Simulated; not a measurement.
# SrTiO3/BaTiO3: band offsets and transmission through a thin layer

Aim: the band alignment of SrTiO3/BaTiO3 and what a thin layer of the second crystal passes. The lead is SrTiO3 perovskite(001) and the layer set into it BaTiO3 perovskite(001), on a common net of side 4.03 Å (+2.3 % and +0.0 % against typed lattice constants near PBE's). Layer spacings come from each crystal relaxed along the normal on that net, and the joins take the mean spacing. The first steps treat the bulk crystals alone.

Method: PBE DFT, plane waves, PAW files, in the first sound run; inputs show where later runs differ.

## (1) The starting structure

Symmetry: Pm-3m, No. 221, cubic system. The conventional cell has a = 4.030 Å, b = 4.030 Å, c = 4.030 Å, α = 90.00°, β = 90.00°, γ = 90.00°. Nearest to O lie 2 Ti at 2.02 Å and 4 Ba at 2.85 Å. Ba has 12 O at 2.85 Å nearest. Ti has 6 O at 2.02 Å nearest. Farther neighbours and most contacts between anions are not listed.

## (2) Relaxing along the normal, strain 0, crystal BaTiO3 perovskite(001)

The crystal is held to the common net and relaxed along the normal.

Contents of input.yaml:

```yaml
crystal:
  lattice:
    - [4.03, 0.0, 0.0]
    - [0.0, 4.03, 0.0]
    - [0.0, 0.0, 4.03]
  atoms:
    - { symbol: O, position: [0.5, 0.5, 0.0] }
    - { symbol: Ba, position: [0.0, 0.0, 0.0] }
    - { symbol: O, position: [0.5, 0.0, 0.5] }
    - { symbol: O, position: [0.0, 0.5, 0.5] }
    - { symbol: Ti, position: [0.5, 0.5, 0.5] }
kpoints:
  mp_grid: { grid: [6, 6, 6] }
scf:
  occupations: { method: fixed }
  max_iter: 120
hamiltonian:
  xc: pbe
output: {}
relax:
  f_tol: 0.01
  max_steps: 40
  cell: { fix: [a, b, angles] }
```

On the command line:

```sh
> dft run input.yaml --threads 8 --pin off --max-ram 20480MiB --backend cpu --events-out ev --progress --plain --runs-dir out
```

Numbers of over 12 decimals in the logs are rounded to 6 here.

What it wrote:

```text
Warning: crystal.symmetry: narrowed to the stabiliser of the fixed cell quantities (relax.cell.fix) — unitary ops 48 → 16. The narrowing is safe, since a smaller group never makes results wrong: the run goes on under it, on as many k-points as the starting group would need, or more. Excluded: 32 operations that would move a fixed cell quantity at a test strain (relax.cell.fix fixes a, b, alpha, beta, gamma). The cell can leave their symmetry as it relaxes.
Engine: dft, x86_64-unknown-linux-gnu
Pseudopotentials: kind: paw
Pseudopotential: O, paw, valence charge 6, recommended cutoff 420 eV (normal), O.paw
Pseudopotential: Ba, paw, valence charge 10, recommended cutoff 420 eV (normal), Ba.paw
Pseudopotential: Ti, paw, valence charge 12, recommended cutoff 420 eV (normal), Ti.paw
Functional definition: PBE
  parameter kappa = 0.804
  parameter beta = 0.066725
  exchange = pbe_x(kappa = kappa, mu = beta*pi^2/3)
  correlation = pbe_c(beta = beta)
Crystal: 5 atoms, lattice volume = 65.451 Å³
Basis set: ecut = 420 eV, 1309 PW (Γ), exchange–correlation on 54×54×54 points (8 copies of the dense FFT grid, shifted against one another)
Bands: 25, of which v1, the nominal top of the filled ones, is band 20 counted from 1 (19 counted from 0)
Symmetry: 16 space group operations
k-points: 40 of 216
Non-local potential: O, projectors of the file, l = 0: 2, l = 1: 2, l = 2: 1
Non-local potential: Ba, projectors of the file, l = 0: 3, l = 1: 2, l = 2: 2, l = 3: 2
Non-local potential: Ti, projectors of the file, l = 0: 3, l = 1: 2, l = 2: 3, l = 3: 1
PAW form: soft (Blöchl's): semilocal exchange-correlation on the pseudo side does not see the compensation charge
PAW one-centre angular grid: O, 110 points (default); XC on 64 Gauss nodes
PAW one-centre angular grid: Ba, 194 points (default); XC on 64 Gauss nodes
PAW one-centre angular grid: Ti, 590 points (default); XC on 64 Gauss nodes
Initial density: superposition of atomic densities (neutral atoms: chi_scale 0, normalization atom), corrected by the library's trained network
Initial wavefunctions: pseudopotential atomic-orbital guess
Functional: x = pbe(κ = 0.804, μ = 0.219515), c = pbe(β = 0.066725)
SCF iter   1: F=—  HF=-10159.563918 eV  |F-HF|=—  |Δ(HF+E_count)|=         —  Δρ=1.46e-3  dr2=7.25e-4  ethr=1.77e-3  ⟨swp⟩=4.3  Hψ=4214  notcnv=0  defer=71
preconditioner: auto → Resta (q_TF=auto, 2.513 Å⁻¹)  ε∞=5.9  [insulator: Δε(μ)=1.752 eV  Ē_g=11.693 eV  n_scr=18 (ndim 8)  ℏωp=26.0 eV  f_vac=0.000  ε∞_Penn≈5.9]
SCF iter   2: F=—  HF=-10159.564170 eV  |F-HF|=—  |Δ(HF+E_count)|=   2.52e-4  Δρ=8.59e-4  dr2=2.77e-4  ethr=1.81e-6  ⟨swp⟩=2.0  Hψ=2210  notcnv=0  defer=110
SCF iter   3: F=—  HF=-10159.564220 eV  |F-HF|=—  |Δ(HF+E_count)|=   5.04e-5  Δρ=4.31e-4  dr2=4.67e-5  ethr=6.94e-7  ⟨swp⟩=2.0  Hψ=1421  notcnv=0  defer=110
SCF iter   4: F=—  HF=-10159.563491 eV  |F-HF|=—  |Δ(HF+E_count)|=   7.29e-4  Δρ=1.71e-4  dr2=1.01e-5  ethr=1.17e-7  ⟨swp⟩=2.6  Hψ=1811  notcnv=0  defer=79
SCF iter   5: F=—  HF=-10159.563499 eV  |F-HF|=—  |Δ(HF+E_count)|=   7.66e-6  Δρ=3.09e-5  dr2=6.41e-7  ethr=2.52e-8  ⟨swp⟩=2.1  Hψ=1382  notcnv=0  defer=80
SCF iter   6: F=-10159.563499 eV  HF=-10159.563499 eV  |F-HF|=4.01e-8  |Δ(HF+E_count)|=   2.83e-7  Δρ=1.08e-5  dr2=6.36e-8  ethr=2.50e-10  ⟨swp⟩=3.7  Hψ=4444  notcnv=0
SCF 1 converged in 6 iterations: F = -10159.563499 eV  dr2 = 6.36e-8
  greatest PAW one-centre occupation: 0.999 electrons in one spin orbital (limit 2), on the Ti atom at site 4 (counted from 0), in its partial waves of l = 0
relax step   1: F+E_penalty+E_count = -10159.56349927 eV  Δ(F+E_penalty+E_count) = +0.000e0 eV  max|allowed force component| = 3.818e-29 eV/Å  Δτ_max = 0.0000 Å  P = -1.282 GPa  Ω = 65.451 Å³  fix = [a, b, alpha, beta, gamma]  reactions: a -1.282, b -1.282 GPa  (6 SCF iters, dr2 threshold 1.00e-7 eV, accepted)
Crystal: 5 atoms, lattice volume = 65.260 Å³
Initial density: handed on by an earlier stage of this run
Initial wavefunctions: those handed on with the density
iter 1 solved again at ethr=2.80e-7 eV; its pass at ethr=3.10e-3 eV (dr2=1.12e-4 eV) is discarded
SCF iter   1: F=—  HF=-10159.565984 eV  |F-HF|=—  |Δ(HF+E_count)|=         —  Δρ=5.10e-4  dr2=1.34e-4  ethr=2.80e-7  ⟨swp⟩=2.1  Hψ=4505  notcnv=0  defer=97
preconditioner: auto → Resta (q_TF=auto, 2.515 Å⁻¹)  ε∞=5.9  [insulator: Δε(μ)=1.770 eV  Ē_g=11.732 eV  n_scr=18 (ndim 8)  ℏωp=26.0 eV  f_vac=0.000  ε∞_Penn≈5.9]
SCF iter   2: F=—  HF=-10159.565186 eV  |F-HF|=—  |Δ(HF+E_count)|=   7.98e-4  Δρ=3.01e-4  dr2=5.76e-5  ethr=2.80e-7  ⟨swp⟩=2.0  Hψ=1552  notcnv=0  defer=107
SCF iter   3: F=—  HF=-10159.565178 eV  |F-HF|=—  |Δ(HF+E_count)|=   8.16e-6  Δρ=1.48e-4  dr2=1.46e-5  ethr=1.44e-7  ⟨swp⟩=2.4  Hψ=1421  notcnv=0  defer=97
SCF iter   4: F=—  HF=-10159.565175 eV  |F-HF|=—  |Δ(HF+E_count)|=   2.37e-6  Δρ=6.50e-5  dr2=3.05e-6  ethr=3.64e-8  ⟨swp⟩=1.4  Hψ=1197  notcnv=0  defer=97
SCF iter   5: F=-10159.565175 eV  HF=-10159.565175 eV  |F-HF|=1.09e-7  |Δ(HF+E_count)|=   5.06e-7  Δρ=1.55e-5  dr2=2.69e-7  ethr=1.25e-9  ⟨swp⟩=3.7  Hψ=4137  notcnv=0
SCF 2 converged in 5 iterations: F = -10159.565175 eV  dr2 = 2.69e-7
relax step   2: F+E_penalty+E_count = -10159.56517466 eV  Δ(F+E_penalty+E_count) = -1.675e-3 eV  max|allowed force component| = 2.067e-29 eV/Å  Δτ_max = 0.0000 Å  P = -0.802 GPa  Ω = 65.260 Å³  energy of the carried Pulay correction = +6.450e-4 eV  fix = [a, b, alpha, beta, gamma]  reactions: a -0.979, b -0.979 GPa  (5 SCF iters, dr2 threshold 5.00e-7 eV, accepted)
Crystal: 5 atoms, lattice volume = 65.158 Å³
iter 1 solved again at ethr=1.04e-7 eV; its pass at ethr=3.10e-3 eV (dr2=4.14e-5 eV) is discarded
SCF iter   1: F=—  HF=-10159.566450 eV  |F-HF|=—  |Δ(HF+E_count)|=         —  Δρ=2.93e-4  dr2=4.70e-5  ethr=1.04e-7  ⟨swp⟩=2.2  Hψ=4384  notcnv=0  defer=75
automatic band count: iteration 1 solves 24 bands in place of 25: the levels show a gap, and the empty bands left out lie too high to hold charge; the band table lists the bands solved (type scf.n_extra_bands for more)
preconditioner: auto → Resta (q_TF=auto, 2.515 Å⁻¹)  ε∞=6.4  [insulator: Δε(μ)=1.769 eV  Ē_g=11.201 eV  n_scr=18 (ndim 8)  ℏωp=26.0 eV  f_vac=0.000  ε∞_Penn≈6.4]
SCF iter   2: F=—  HF=-10159.565668 eV  |F-HF|=—  |Δ(HF+E_count)|=   7.82e-4  Δρ=1.79e-4  dr2=2.10e-5  ethr=1.04e-7  ⟨swp⟩=2.0  Hψ=1595  notcnv=0  defer=75
SCF iter   3: F=—  HF=-10159.565665 eV  |F-HF|=—  |Δ(HF+E_count)|=   2.90e-6  Δρ=8.55e-5  dr2=5.25e-6  ethr=5.25e-8  ⟨swp⟩=2.5  Hψ=1515  notcnv=0  defer=75
SCF iter   4: F=—  HF=-10159.565664 eV  |F-HF|=—  |Δ(HF+E_count)|=   8.39e-7  Δρ=3.40e-5  dr2=9.94e-7  ethr=1.31e-8  ⟨swp⟩=2.0  Hψ=1620  notcnv=0  defer=75
SCF iter   5: F=-10159.565664 eV  HF=-10159.565664 eV  |F-HF|=1.30e-8  |Δ(HF+E_count)|=   1.35e-7  Δρ=8.61e-6  dr2=6.99e-8  ethr=1.25e-9  ⟨swp⟩=4.6  Hψ=3535  notcnv=0
SCF 3 converged in 5 iterations: F = -10159.565664 eV  dr2 = 6.99e-8
relax step   3: F+E_penalty+E_count = -10159.56566395 eV  Δ(F+E_penalty+E_count) = -4.893e-4 eV  max|allowed force component| = 1.152e-29 eV/Å  Δτ_max = 0.0000 Å  P = -0.538 GPa  Ω = 65.158 Å³  energy of the carried Pulay correction = +9.940e-4 eV  fix = [a, b, alpha, beta, gamma]  reactions: a -0.813, b -0.813 GPa  (5 SCF iters, dr2 threshold 5.00e-7 eV, accepted)
Initial wavefunctions: pseudopotential atomic-orbital guess (no wavefunctions were taken with the density)
iter 1 solved again at ethr=8.32e-9 eV; its pass at ethr=3.10e-3 eV (dr2=3.33e-6 eV) is discarded
SCF iter   1: F=—  HF=-10159.565655 eV  |F-HF|=—  |Δ(HF+E_count)|=         —  Δρ=4.59e-5  dr2=4.74e-7  ethr=8.32e-9  ⟨swp⟩=3.8  Hψ=7216  notcnv=0  defer=114
preconditioner: auto → Resta (q_TF=auto, 2.515 Å⁻¹)  ε∞=5.9  [insulator: Δε(μ)=1.767 eV  Ē_g=11.740 eV  n_scr=18 (ndim 8)  ℏωp=26.0 eV  f_vac=0.000  ε∞_Penn≈5.9]
SCF iter   2: F=—  HF=-10159.564881 eV  |F-HF|=—  |Δ(HF+E_count)|=   7.74e-4  Δρ=3.14e-5  dr2=4.11e-7  ethr=1.18e-9  ⟨swp⟩=2.9  Hψ=1862  notcnv=0  defer=116
SCF iter   3: F=—  HF=-10159.564881 eV  |F-HF|=—  |Δ(HF+E_count)|=   6.67e-9  Δρ=1.57e-5  dr2=4.05e-8  ethr=1.03e-9  ⟨swp⟩=2.4  Hψ=1421  notcnv=0  defer=116
SCF iter   4: F=—  HF=-10159.564881 eV  |F-HF|=—  |Δ(HF+E_count)|=   6.03e-8  Δρ=6.65e-6  dr2=1.22e-8  ethr=1.01e-10  ⟨swp⟩=2.1  Hψ=1606  notcnv=0  defer=116
SCF iter   5: F=—  HF=-10159.564881 eV  |F-HF|=—  |Δ(HF+E_count)|=   1.34e-8  Δρ=9.51e-7  dr2=8.59e-10  ethr=3.05e-11  ⟨swp⟩=2.4  Hψ=1567  notcnv=0  defer=116
SCF iter   6: F=—  HF=-10159.564881 eV  |F-HF|=—  |Δ(HF+E_count)|=  2.71e-10  Δρ=7.21e-7  dr2=2.43e-10  ethr=2.15e-12  ⟨swp⟩=2.0  Hψ=1646  notcnv=0  defer=116
SCF iter   7: F=-10159.564881 eV  HF=-10159.564881 eV  |F-HF|=2.91e-11  |Δ(HF+E_count)|=  2.55e-11  Δρ=3.14e-7  dr2=4.92e-11  ethr=1.00e-12  ⟨swp⟩=4.1  Hψ=4246  notcnv=0
SCF 4 converged in 7 iterations: F = -10159.564881 eV  dr2 = 4.92e-11
relax step   4: F+E_penalty+E_count = -10159.56488120 eV  Δ(F+E_penalty+E_count) = +7.827e-4 eV  max|allowed force component| = 3.881e-29 eV/Å  Δτ_max = 0.0000 Å  P = -0.564 GPa  Ω = 65.158 Å³  fix = [a, b, alpha, beta, gamma]  reactions: a -0.829, b -0.829 GPa  stress off target by 3.33e-2 GPa on what of the cell is left free  SCF on the basis re-selected at this cell (its energy is not comparable with the rows above)  (7 SCF iters)
basis re-selected at this cell: Δ(F+E_penalty+E_count) = +7.827e-4 eV, ΔP = -0.025 GPa vs the last step (what re-selecting the basis moved, of the pressure what is left beyond the Pulay correction that the steps carried, after the strain that the cell walked since its last selection, with what the two solves' SCF thresholds leave and, on support functions, any second-order correction that the steps lacked; it is no m [...]
SCF converged after 7 iterations
Free energy (F): -10159.564881 eV
Harris-Foulkes:  -10159.564881 eV  (|F-HF|=2.91e-11)
Internal energy: -10159.564881 eV  (E = F + TS)
E sigma→0 (E₀):  -10159.564881 eV
Fermi energy:    10.082111 eV
--- Per-component energies (eV) ---
  E_band       = -149.452998
  E_kinetic    = 968.088913
  E_local      = -2113.032988  (includes V_loc(G=0)·N_el)
  E_nonlocal   = 203.287276
  E_hartree    = 823.082610
  E_xc         = -491.024129
  E_vxc        = -545.533158  (∫ρ·V_xc dr)
  E_paw        = -6744.169014  (= ΣΔE_a)
  E_vpaw       = -308.435676  (= ΣTr[D̂ρ^β])
  E_aug_tail   = 0.007381  (compensation charges beyond the density's cutoff)
  E_ewald      = -2805.804930
  E_smearing   = -0.000000  (= −TS)
  E_closure    = -0.000000  (closes the sum)
  Σ components = -10159.564881   (vs F -10159.564881, Δ=0.00e0)
--- Forces (eV/Å), atoms counted from 1 ---
  atom   1  O      0.00000000    -0.00000000     0.00000000
  atom   2  Ba    -0.00000000     0.00000000     0.00000000
  atom   3  O      0.00000000    -0.00000000     0.00000000
  atom   4  O      0.00000000    -0.00000000     0.00000000
  atom   5  Ti     0.00000000    -0.00000000     0.00000000
  max |Σ_I F_I| component: 8.99e-29 eV/Å
--- Stress (GPa, compression-positive) ---
       -0.828826       0.000000       0.000000
        0.000000      -0.828826       0.000000
        0.000000       0.000000      -0.033297
  P = ⅓ Tr σ = -0.5636 GPa (-5.636 kbar)
--- Relaxed structure (3 steps of the walk, 3 accepted, 1 SCFs on fresh bases) ---
  F+E_penalty+E_count = -10159.56488120 eV   max|allowed force component| = 3.881e-29 eV/Å   (the final SCF, on the basis selected at the relaxed cell)
  cell:  # Å, volume = 65.1576 Å³
    - [4.03, 0.0, 0.0]
    - [0.0, 4.03, 0.0]
    - [0.0, 0.0, 4.011948]
  atoms:
    - { symbol: O, position: [0.5, 0.5, 0.0] }
    - { symbol: Ba, position: [0, 0, 0.0] }
    - { symbol: O, position: [0.5, 0, 0.5] }
    - { symbol: O, position: [0, 0.5, 0.5] }
    - { symbol: Ti, position: [0.5, 0.5, 0.5] }
```

It took 3.9 s on 8 threads of Intel Xeon at 2.70GHz, shared host; peak memory 0.52 GiB; 20 s of CPU time.

The steps of the relaxation:

| step | energy less that of the first step (eV) | largest force component (eV/Å) | pressure (GPa) | volume (Å³) |
| --- | --- | --- | --- | --- |
| 1 | 0.0000 | 0.0000 | -1.28 | 65.45 |
| 2 | -0.0017 | 0.0000 | -0.80 | 65.26 |
| 3 | -0.0022 | 0.0000 | -0.54 | 65.16 |
| 4* | -0.0014 | 0.0000 | -0.56 | 65.16 |

Relaxation steps marked * repeat the geometry before them on a plane-wave basis chosen anew for their cell, so energy and pressure can jump there.

| cell as run | before | after | change |
| --- | --- | --- | --- |
| a (Å) | 4.030 | 4.030 | +0.0 % |
| b (Å) | 4.030 | 4.030 | +0.0 % |
| c (Å) | 4.030 | 4.012 | -0.4 % |
| volume (Å³/atom) | 13.09 | 13.03 | -0.4 % |

The relaxed structure:

```xyz
5
Lattice="4.0300 0.0000 0.0000 0.0000 4.0300 0.0000 0.0000 0.0000 4.0119" Properties=species:S:1:pos:R:3 pbc="T T T"
O     2.0150    2.0150    0.0000
Ba    0.0000    0.0000    0.0000
O     2.0150    0.0000    2.0060
O     0.0000    2.0150    2.0060
Ti    2.0150    2.0150    2.0060
```

Numbers from this step:

- free energy: -10159.5649 eV
- Fermi energy: 10.08 eV
- pressure: -0.5636 GPa

The cell shrank by 0.4 % in volume.

## (3) Band edges, strain 0, crystal BaTiO3 perovskite(001)

The band edges of this cell are searched, off the mesh as well.

Changes to input.yaml since step 2:

```diff
@@ -4,3 +4,3 @@
     - [0.0, 4.03, 0.0]
-    - [0.0, 0.0, 4.03]
+    - [0.0, 0.0, 4.0119476367]
   atoms:
@@ -13,2 +13,3 @@
   mp_grid: { grid: [6, 6, 6] }
+  band_path: { path: [VBM, CBM], npoints: 24 }
 scf:
@@ -18,6 +19,7 @@
   xc: pbe
-output: {}
-relax:
-  f_tol: 0.01
-  max_steps: 40
-  cell: { fix: [a, b, angles] }
+output:
+  eigenvalues: true
+checkpoint:
+  write: BaTiO3.run
+  compress: false
+  write_wavefunctions: false
```

What it wrote:

```text
[...]
Crystal: 5 atoms, lattice volume = 65.158 Å³
Basis set: ecut = 420 eV, 1309 PW (Γ)
Bands: 25, of which v1, the nominal top of the filled ones, is band 20 counted from 1 (19 counted from 0)
Symmetry: 16 space group operations
[...]
k-points: 40 of 216
[...]
SCF iter   1: F=—  HF=-10159.565141 eV  |F-HF|=—  |Δ(HF+E_count)|=         —  Δρ=1.47e-3  dr2=7.17e-4  ethr=1.77e-3  ⟨swp⟩=4.3  Hψ=4214  notcnv=0  defer=75
[...]
SCF iter   6: F=-10159.565505 eV  HF=-10159.565505 eV  |F-HF|=8.00e-9  |Δ(HF+E_count)|=   4.30e-7  Δρ=7.07e-6  dr2=2.66e-8  ethr=2.50e-10  ⟨swp⟩=7.8  Hψ=5053  notcnv=0
SCF 1 converged in 6 iterations: F = -10159.565505 eV  dr2 = 2.66e-8
[...]
NSCF: frozen V_eff on 40 k-points
[...]
SCF converged after 6 iterations
Free energy (F): -10159.565505 eV
[...]
Internal energy: -10159.565505 eV  (E = F + TS)
E sigma→0 (E₀):  -10159.565505 eV
Fermi energy:    10.082251 eV
[...]
--- Band table (eV; the first three rows and the last of 40) ---
  k-point 0: bands = [... 16 lower, 9.0055, 9.9548, 9.9548, 9.9595, 11.8488, 11.8565, 11.8565, 13.9213, ... 1 higher]
  k-point 1: bands = [... 16 lower, 8.7951, 9.3479, 9.7749, 9.7749, 11.8794, 12.3624, 12.3624, 13.9224, ... 1 higher]
  k-point 2: bands = [... 16 lower, 8.4282, 8.5265, 9.5124, 9.5124, 11.9423, 13.1830, 13.1830, 13.9246, ... 1 higher]
  k-point 39: bands = [... 16 lower, 7.7628, 10.0718, 10.0823, 10.0823, 14.1726, 14.1934, 14.1934, 16.8271, ... 1 higher]
```

The job ended after 6.7 s (8 threads; peak memory 0.47 GiB).

Reading the cycles: dr2 is the Hartree energy of the density residual (eV), the measure of convergence; HF is the Harris–Foulkes estimate of the energy, which meets the free energy F at convergence.

Numbers from this step:

```
free energy         : -10159.5655 eV
gap on the k-mesh   : 1.767 eV
gap on path         : 1.767 eV, by band count; negative where bands overlap
edge places on path : 0, 1.352 1/A along the path
```

Electronic bands along the path, in eV, zero at the Fermi level (highest filled level under fixed occupations); v1 is the highest filled band, c1 the lowest empty one:

| point | v4 | v3 | v2 | v1 | c1 | c2 | c3 | c4 |
| --- | --- | --- | --- | --- | --- | --- | --- | --- |
| VBM | -2.32 | -0.01 | 0.00 | 0.00 | 4.09 | 4.11 | 4.11 | 6.74 |
| halfway | -2.27 | -0.69 | -0.67 | -0.57 | 3.12 | 3.14 | 3.15 | 5.77 |
| CBM | -1.08 | -0.13 | -0.13 | -0.12 | 1.77 | 1.77 | 1.77 | 3.84 |

The searched edges give 1.77 eV, as on the mesh.

(Part 1 of 5 ends here.)

[Logs are printed without paths, hosts, clocks, repeated set-up lines and the standing remarks that a program may print on its own settings, such as how far it seeks lower states.]

[Hosts, paths, dates, database ids (printed as entryN), source tags and the programs' standing remarks are cut or masked in the printed files.]
